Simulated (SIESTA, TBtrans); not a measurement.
# 5 layers of LiF(001) between ordered CoFe, Fe at both faces (100) leads (relaxed at zero bias, lead layers held): electron transport, part 2 of 5

Aim: how much does the transmission of 5 layers of LiF(001) between ordered CoFe, Fe at both faces (100) leads (relaxed at zero bias, lead layers held) hang on the level of theory, and what does each level cost? The current runs along the third cell vector; the first and last atoms are layers of the leads.

SIESTA 5.4.2 and TBtrans 5.4.2; PBE, numerical atomic orbitals (DZP), PseudoDojo norm-conserving files converted to PSML; other levels are named step by step (the session's first sound run).

So far. Step 2 (Relaxing the channel): The path lists 4 of the run's 5 geometries; the energy of the last one is missing from the table. From the first geometry to the last the energy changes by -0.0719 eV.

## (3) Bulk run of the lead

This step: PBE, numerical atomic orbitals (DZP), PseudoDojo norm-conserving files converted to PSML; periodic bulk run (SIESTA 5.4.2).

System of this step: principal layer of the lead. The cell holds 6 atoms: 3 Co and 3 Fe. Its edges and angles: a = 2.857 Å, b = 2.857 Å, c = 8.571 Å, α = 90.0°, β = 90.0°, γ = 90.0°. The structure's axis is c.

The half-infinite leads enter through self-energies, which come from the Hamiltonian of one bulk principal layer. This run also gives the lead's Fermi level, to which the junction is matched.

Input file ELEC.fdf:

```
SystemLabel ELEC
NumberOfAtoms 6
NumberOfSpecies 4
%block ChemicalSpeciesLabel
  1 27 Co
  2 26 Fe
  3 9 F
  4 3 Li
%endblock ChemicalSpeciesLabel
LatticeConstant 1.0 Ang
%block LatticeVectors
  2.857000 0.000000 0.000000
  0.000000 2.857000 0.000000
  0.000000 0.000000 8.571000
%endblock LatticeVectors
AtomicCoordinatesFormat Ang
%block AtomicCoordinatesAndAtomicSpecies
  0.000000 0.000000 0.714250 1
  1.428500 1.428500 2.142750 2
  0.000000 0.000000 3.571250 1
  1.428500 1.428500 4.999750 2
  0.000000 0.000000 6.428250 1
  1.428500 1.428500 7.856750 2
%endblock AtomicCoordinatesAndAtomicSpecies
%block DM.InitSpin
  1 1.80
  2 2.60
  3 1.80
  4 2.60
  5 1.80
  6 2.60
%endblock DM.InitSpin
XC.Functional GGA
XC.Authors PBE
PAO.BasisSize DZP
PAO.EnergyShift 0.01 Ry
PAO.SplitNorm 0.15
Mesh.Cutoff 300 Ry
ElectronicTemperature 300 K
Spin polarized
MaxSCFIterations 200
SCF.MustConverge true
SCF.DM.Tolerance 0.0001
SCF.H.Tolerance 0.001 eV
SCF.Mixer.Method Pulay
SCF.Mixer.Weight 0.05
SCF.Mixer.History 10
WriteMullikenPop 1
PAO.Polarization.NonPerturbative true
%block kgrid.MonkhorstPack
  10 0 0 0.0
  0 10 0 0.0
  0 0 12 0.0
%endblock kgrid.MonkhorstPack
Diag.ParallelOverK true
TS.HS.Save true
TS.DE.Save true
```

Command:

```console
$ OMP_NUM_THREADS=1 mpirun -n 4 siesta ELEC.fdf > periodic.lead.out
```

Output:

```text
[set-up: chosen lines alone; mixer, timer, moment and ruler lines and repeats of a warning are left out throughout]
                           *  WELCOME TO SIESTA  *
reinit: Reading from file ELEC.fdf
reinit: System Label: ELEC
Semicore shell(s) with  8 electrons included in the valence for Co
Semicore shell(s) with  8 electrons included in the valence for Fe
Semicore shell(s) with  2 electrons included in the valence for Li
%block PAO.Basis                 # Define Basis set
# WARNING: This information might be incomplete!
Co                    5                    # Species label, number of l-shells
 n=3   0   1                         # n, l, Nzeta
   2.290
   1.000
 n=4   0   2                         # n, l, Nzeta
   6.393      4.640
   1.000      1.000
 n=3   1   1                         # n, l, Nzeta
   2.537
   1.000
 n=4   1   1                         # n, l, Nzeta
   6.393
   1.000
 n=3   2   2                         # n, l, Nzeta
   3.921      2.439
   1.000      1.000
Fe                    5                    # Species label, number of l-shells
 n=3   0   1                         # n, l, Nzeta
   2.379
   1.000
 n=4   0   2                         # n, l, Nzeta
   6.575      4.796
   1.000      1.000
 n=3   1   1                         # n, l, Nzeta
   2.635
   1.000
 n=4   1   1                         # n, l, Nzeta
   6.575
   1.000
 n=3   2   2                         # n, l, Nzeta
   4.098      2.575
   1.000      1.000
F                     3                    # Species label, number of l-shells
 n=2   0   2                         # n, l, Nzeta
   3.215      2.050
   1.000      1.000
 n=2   1   2                         # n, l, Nzeta
   3.929      2.489
   1.000      1.000
 n=3   2   1                         # n, l, Nzeta
   3.929
   1.000
Li                    3                    # Species label, number of l-shells
 n=1   0   1                         # n, l, Nzeta
   2.447
   1.000
 n=2   0   2                         # n, l, Nzeta
   8.986      6.783
   1.000      1.000
 n=2   1   1                         # n, l, Nzeta
   8.986
   1.000
%endblock PAO.Basis
siesta: System type = bulk
initatomlists: Number of atoms, orbitals, and projectors:      6   114   108
redata: Spin configuration                          = collinear
redata: Mesh Cutoff                                 =   300.0000 Ry
redata: Max. number of SCF Iter                     =      200
Total number of electrons:    99.000000
siesta: k-grid: Number of k-points = 660
Attempting to read DM from file... Failed...
InitMesh: MESH = 30 x 30 x 90 = 81000
InitMesh: Mesh cutoff (required, used) =   300.000   304.736 Ry
[...]
iscf     Eharris(eV)        E_KS(eV)     FreeEng(eV)     dDmax    Ef(eV) dHmax(eV)
   scf:    1   -22648.617837   -22699.162567   -22699.171494  0.624144 -1.592092 15.077845
   scf:    2   -22710.876692   -22705.548266   -22705.557175  0.075113 -1.923840 10.775844
   scf:    3   -22721.283929   -22714.479311   -22714.488351  0.166903 -2.760389  7.239078
   scf:    4   -22720.404790   -22719.046419   -22719.055887  0.176059 -3.902819  0.433648
   scf:    5   -22719.002016   -22719.048084   -22719.057400  0.015869 -3.839229  0.818170
   scf:    6   -22719.214407   -22719.144905   -22719.153387  0.055373 -3.778981  0.276271
   scf:    7   -22719.153222   -22719.151033   -22719.159501  0.002804 -3.784052  0.080450
   scf:    8   -22719.129988   -22719.144880   -22719.153116  0.007463 -3.772074  0.305983
   scf:    9   -22719.145404   -22719.152385   -22719.160588  0.004854 -3.786022  0.110409
   scf:   10   -22719.153694   -22719.153527   -22719.161760  0.001749 -3.782825  0.006376
   scf:   11   -22719.153727   -22719.153617   -22719.161791  0.001178 -3.779878  0.005280
   scf:   12   -22719.153602   -22719.153612   -22719.161794  0.000246 -3.779827  0.004462
   scf:   13   -22719.153617   -22719.153614   -22719.161793  0.000091 -3.779852  0.004692
   scf:   14   -22719.153615   -22719.153615   -22719.161795  0.000041 -3.780135  0.001105
   scf:   15   -22719.153617   -22719.153616   -22719.161795  0.000021 -3.780087  0.000258
SCF Convergence by DM+H criterion
max |DM_out - DM_in|         :     0.0000207988
max |H_out - H_in|      (eV) :     0.0002581926
SCF cycle converged after 15 iterations
[...]
siesta: E_KS(eV) =           -22719.1536
[...]
Max    0.000000    constrained
[...]
siesta: Final energy (eV):
siesta:  Band Struct. =   -3644.181252
siesta:       Kinetic =   10247.347687
siesta:       Hartree =    5730.876863
siesta:         Edftu =       0.000000
siesta:       Eso     =       0.000000
siesta:    Ext. field =       0.000000
siesta:         Exch. =   -3558.206457
siesta:         Corr. =    -183.475103
siesta:     Bulk bias =       0.000000
siesta:   Exch.-corr. =   -3741.681560
siesta:  Ion-electron =  -22177.982012
siesta:       Ion-ion =  -12777.714595
siesta:       Ekinion =       0.000000
siesta: D3 dispersion =       0.000000
siesta:         Total =  -22719.153616
siesta:         Fermi =      -3.780087
[...]
WARNING: BASIS_ENTHALPY and BASIS_HARRIS_ENTHALPY files are deprecated. They will be removed in future releases.
[...]
Mulliken Atomic Populations:
Atom #   charge [q] valence [e]      Sz [e]  Species
     1    -0.008506   17.008506    1.734920  Co
     2     0.008506   15.991494    2.919109  Fe
     3    -0.008506   17.008506    1.734920  Co
     4     0.008506   15.991494    2.919109  Fe
     5    -0.008506   17.008506    1.734920  Co
     6     0.008506   15.991494    2.919109  Fe
-------------------------------------------
 Total     0.000000               13.962087
[...]
Job completed
Job completed
```

Run time: 70 s. Hardware: 4 MPI ranks of Arm Neoverse V1, shared host; peak memory 0.81 GiB.

This step gave:

```yaml
free_energy: -22719.1618 eV
fermi_energy: -3.780 eV
orbitals: 114
largest_coupling_past_the_next_principal_layer: 0 eV
```

Mulliken moment by atom:

| atom | Mulliken moment (μB) |
| --- | --- |
| Co1 | 1.74 |
| Fe2 | 2.92 |
| Co3 | 1.74 |
| Fe4 | 2.92 |
| Co5 | 1.74 |
| Fe6 | 2.92 |

SIESTA lists orbital radii in bohr. The longest on the lead's atoms, 6.58 bohr, is 3.48 Å, so two such orbitals overlap up to 6.96 Å; the nearest atoms of layers two apart are 10.20 Å apart. The projectors of the pseudopotentials let the Hamiltonian reach a little farther than the overlap.

The open system couples each principal layer to its neighbours alone. The stored Hamiltonian has no element past the next layer.

(Part 2 of 5 ends here.)

[Logs are printed without paths, hosts, clocks, repeated set-up lines and the standing remarks that a program may print on its own settings, such as how far it seeks lower states.]

[Hosts, paths, dates, database ids (printed as entryN), source tags and the programs' standing remarks are cut or masked in the printed files.]

[The hand estimate by Mott's formula is printed only where it lies within 25 % of the full integral.]
